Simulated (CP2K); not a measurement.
# Near-edge X-ray absorption of ammonium tetrahydrate by TDDFT, part 2 of 2

Wanted: line positions and strengths at the N K edge of ammonium tetrahydrate.

CP2K 2026.2; core excitations of ammonium tetrahydrate by linear-response TDDFT with core-valence separation.

So far. Step 2 (Geometry): The optimisation converged. Bond lengths (Å): N–H 1.043 to 1.044, O–H 0.972. Step 4 (GW2X correction, N K edge): Against PBEh(45%) in aug-cc-pVDZ, the leading line moves by +6.38 eV, to 407.49 eV.

## (5) Another functional, N K edge

Level of this step: core excitations by linear-response TDDFT with core-valence separation, all-electron GAPW, PBEh(60%) (CP2K).

Changed: functional from PBEh(45%) to PBEh(60%).

run.inp

```
&GLOBAL
  PROJECT mol
  RUN_TYPE ENERGY
  PRINT_LEVEL LOW
  PREFERRED_DIAG_LIBRARY SCALAPACK
&END GLOBAL
&FORCE_EVAL
  &DFT
    BASIS_SET_FILE_NAME EMSL_BASIS_SETS
    POTENTIAL_FILE_NAME POTENTIAL
    AUTO_BASIS RI_XAS MEDIUM
    CHARGE 1
    &MGRID
      CUTOFF 300
      REL_CUTOFF 50
      NGRIDS 5
    &END MGRID
    &QS
      METHOD GAPW
    &END QS
    &POISSON
      PERIODIC NONE
      PSOLVER WAVELET
    &END POISSON
    &SCF
      SCF_GUESS ATOMIC
      EPS_SCF 1.0E-07
      MAX_SCF 60
    &END SCF
    &XC
      &XC_FUNCTIONAL
        &HYB_GGA_XC_PBEH
          _BETA 0.60
        &END HYB_GGA_XC_PBEH
      &END XC_FUNCTIONAL
      &HF
        FRACTION 0.6
        &MEMORY
          MAX_MEMORY 4800
        &END MEMORY
      &END HF
    &END XC
    &XAS_TDP
      &DONOR_STATES
        DEFINE_EXCITED BY_INDEX
        ATOM_LIST 1
        STATE_TYPES 1s
        N_SEARCH 5
        LOCALIZE
      &END DONOR_STATES
      TAMM_DANCOFF T
      N_EXCITED 24
      GRID N 150 200
      &KERNEL
        RI_REGION 3
        &XC_FUNCTIONAL
          &HYB_GGA_XC_PBEH
            _BETA 0.60
          &END HYB_GGA_XC_PBEH
        &END XC_FUNCTIONAL
        &EXACT_EXCHANGE
          FRACTION 0.6
        &END EXACT_EXCHANGE
      &END KERNEL
    &END XAS_TDP
    &LOCALIZE
    &END LOCALIZE
  &END DFT
  &SUBSYS
    &CELL
      ABC 15 15 15
      PERIODIC NONE
    &END CELL
    &TOPOLOGY
      &CENTER_COORDINATES
      &END CENTER_COORDINATES
    &END TOPOLOGY
    &COORD
      N    -0.010041    0.009646   -0.019220
      O    -2.085164   -1.775887    0.754913
      O     0.806332    1.384334    2.292427
      O     2.249193   -1.416319   -0.960955
      O    -0.962113    1.795331   -2.003026
      H    -0.768567   -0.663120    0.229747
      H    -0.351840    0.669615   -0.750686
      H     0.266151    0.539937    0.837134
      H     0.819605   -0.515083   -0.374928
      H    -3.016404   -1.747812    0.478063
      H    -1.972317   -2.644425    1.178081
      H     0.567879    1.225234    3.222312
      H     1.309111    2.215848    2.296426
      H     2.221602   -2.142245   -1.606667
      H     3.190246   -1.302291   -0.745351
      H    -1.546058    2.563144   -1.884200
      H    -0.717614    1.804093   -2.944070
    &END COORD
    &KIND N
      BASIS_SET aug-cc-pVDZ
      POTENTIAL ALL
    &END KIND
    &KIND O
      BASIS_SET aug-cc-pVDZ
      POTENTIAL ALL
    &END KIND
    &KIND H
      BASIS_SET aug-cc-pVDZ
      POTENTIAL ALL
    &END KIND
  &END SUBSYS
&END FORCE_EVAL
```

Command:

```sh
> OMP_NUM_THREADS=2 cp2k.psmp -i run.inp -o run.out
```

Numbers of over 12 decimals in the logs are rounded to 6 here.

The program printed:

```text
 [... SCF ...]
 Total energy:                                              -362.408325
 [...]
  # Start of calculations for donor state of type 1s for atom   1 of kind N
    The following localized MO(s) have been associated with the donor state(s)
    based on the overlap with the components of a minimal STO basis:
                                             Spin   MO index     overlap(sum)
                                                1          5          0.99601
    The next best overlap for spin 1 is 0.00000 for MO with index    1
    Mulliken population analysis retricted to the associated MO(s) yields:
                                                  Spin  MO index     charge
                                                     1         5      0.996
    Calculations done:
    First singlet XAS excitation energy (eV):                405.777202
  !===========================================================================!
  !     End of TDDFPT driven X-rays absorption spectroscopy calculations      !
  !===========================================================================!
 ENERGY| Total FORCE_EVAL ( QS ) energy [hartree]           -362.408325
```

It took 1.7 min on 2 threads of Arm Neoverse V1, shared host; peak memory 2.7 GiB.

Against PBEh(45%) in aug-cc-pVDZ, the leading line moves by +5.81 eV, to 406.92 eV; the strength of N1's goes from 0.0125 to 0.0324, so the two may not be the same state.

## (6) Another basis, N K edge

Changed: basis from aug-cc-pVDZ to pc-1.

run.inp

```
&GLOBAL
  PROJECT mol
  RUN_TYPE ENERGY
  PRINT_LEVEL LOW
  PREFERRED_DIAG_LIBRARY SCALAPACK
&END GLOBAL
&FORCE_EVAL
  &DFT
    BASIS_SET_FILE_NAME EMSL_BASIS_SETS
    POTENTIAL_FILE_NAME POTENTIAL
    AUTO_BASIS RI_XAS MEDIUM
    CHARGE 1
    &MGRID
      CUTOFF 300
      REL_CUTOFF 50
      NGRIDS 5
    &END MGRID
    &QS
      METHOD GAPW
    &END QS
    &POISSON
      PERIODIC NONE
      PSOLVER WAVELET
    &END POISSON
    &SCF
      SCF_GUESS ATOMIC
      EPS_SCF 1.0E-07
      MAX_SCF 60
    &END SCF
    &XC
      &XC_FUNCTIONAL
        &HYB_GGA_XC_PBEH
          _BETA 0.45
        &END HYB_GGA_XC_PBEH
      &END XC_FUNCTIONAL
      &HF
        FRACTION 0.45
        &MEMORY
          MAX_MEMORY 4800
        &END MEMORY
      &END HF
    &END XC
    &XAS_TDP
      &DONOR_STATES
        DEFINE_EXCITED BY_INDEX
        ATOM_LIST 1
        STATE_TYPES 1s
        N_SEARCH 5
        LOCALIZE
      &END DONOR_STATES
      TAMM_DANCOFF T
      N_EXCITED 24
      GRID N 150 200
      &KERNEL
        RI_REGION 3
        &XC_FUNCTIONAL
          &HYB_GGA_XC_PBEH
            _BETA 0.45
          &END HYB_GGA_XC_PBEH
        &END XC_FUNCTIONAL
        &EXACT_EXCHANGE
          FRACTION 0.45
        &END EXACT_EXCHANGE
      &END KERNEL
    &END XAS_TDP
    &LOCALIZE
    &END LOCALIZE
  &END DFT
  &SUBSYS
    &CELL
      ABC 15 15 15
      PERIODIC NONE
    &END CELL
    &TOPOLOGY
      &CENTER_COORDINATES
      &END CENTER_COORDINATES
    &END TOPOLOGY
    &COORD
      N    -0.010041    0.009646   -0.019220
      O    -2.085164   -1.775887    0.754913
      O     0.806332    1.384334    2.292427
      O     2.249193   -1.416319   -0.960955
      O    -0.962113    1.795331   -2.003026
      H    -0.768567   -0.663120    0.229747
      H    -0.351840    0.669615   -0.750686
      H     0.266151    0.539937    0.837134
      H     0.819605   -0.515083   -0.374928
      H    -3.016404   -1.747812    0.478063
      H    -1.972317   -2.644425    1.178081
      H     0.567879    1.225234    3.222312
      H     1.309111    2.215848    2.296426
      H     2.221602   -2.142245   -1.606667
      H     3.190246   -1.302291   -0.745351
      H    -1.546058    2.563144   -1.884200
      H    -0.717614    1.804093   -2.944070
    &END COORD
    &KIND N
      BASIS_SET pc-1
      POTENTIAL ALL
    &END KIND
    &KIND O
      BASIS_SET pc-1
      POTENTIAL ALL
    &END KIND
    &KIND H
      BASIS_SET pc-1
      POTENTIAL ALL
    &END KIND
  &END SUBSYS
&END FORCE_EVAL
```

The program printed:

```text
 [... SCF ...]
 Total energy:                                              -362.247360
 [...]
  # Start of calculations for donor state of type 1s for atom   1 of kind N
    The following localized MO(s) have been associated with the donor state(s)
    based on the overlap with the components of a minimal STO basis:
                                             Spin   MO index     overlap(sum)
                                                1          5          0.99928
    The next best overlap for spin 1 is 0.00000 for MO with index    1
    Mulliken population analysis retricted to the associated MO(s) yields:
                                                  Spin  MO index     charge
                                                     1         5      1.000
    Calculations done:
    First singlet XAS excitation energy (eV):                400.161420
  !===========================================================================!
  !     End of TDDFPT driven X-rays absorption spectroscopy calculations      !
  !===========================================================================!
 ENERGY| Total FORCE_EVAL ( QS ) energy [hartree]           -362.247360
```

It took 57 s on 2 threads; peak memory 1.8 GiB.

Against PBEh(45%) in aug-cc-pVDZ, the leading line moves by +0.34 eV, to 401.45 eV; the strength of N1's goes from 0.0125 to 0.0489, so the two may not be the same state.

| atom | energy (eV) | states | strength, one atom |
| --- | --- | --- | --- |
| N1 (bonded to 4 H, gives 4 H bonds) | 401.45 | 2 | 0.0489 |
|  | 401.48 | 1 | 0.0234 |
|  | 403.88 | 1 | 0.0222 |
|  | 403.91 | 1 | 0.0262 |

## (7) The N K edge level by level

| level | exact exchange (%) | N1 (eV) |
| --- | --- | --- |
| PBEh(45%) | 45 | 401.11 |
| PBEh(60%) | 60 | 406.92 |
| PBEh(45%) + GW2X | 45 | 407.49 |

Leading lines.

## (8) Summary of results

```json
{"N 1s ionisation energy, PBEh(45%) + GW2X": "N1 412.15 eV", "N K edge, leading lines, PBEh(45%) + GW2X": "N1 407.49 eV"}
```

**Reading.** At the N K edge the leading line of N1 moves from 401.1 eV (PBEh(45%)) to 406.9 eV (PBEh(60%)); with GW2X it lies at 407.5 eV (PBEh(45%)). Lines are vertical, at one geometry, with no vibrational structure. GW2X ionisation energies and lines can be off by 1 to 2 eV either way, and a good line position may hide errors that cancel. These values hold no scalar relativity, about 0.2 eV for N 1s. Rydberg lines, and the discretised continuum above threshold, depend on the basis and the box. This is one low-energy arrangement of the cluster, relaxed without a dispersion correction; others exist. The ion (charge +1) is isolated, with no counter-ion or solvent.

[Banner, clock and machine lines of the logs are left out without a mark of their own.]

[Logs are printed without paths, hosts, clocks, repeated set-up lines and the standing remarks that a program may print on its own settings, such as how far it seeks lower states.]

[Hosts, paths, dates, database ids (printed as entryN), source tags and the programs' standing remarks are cut or masked in the printed files.]
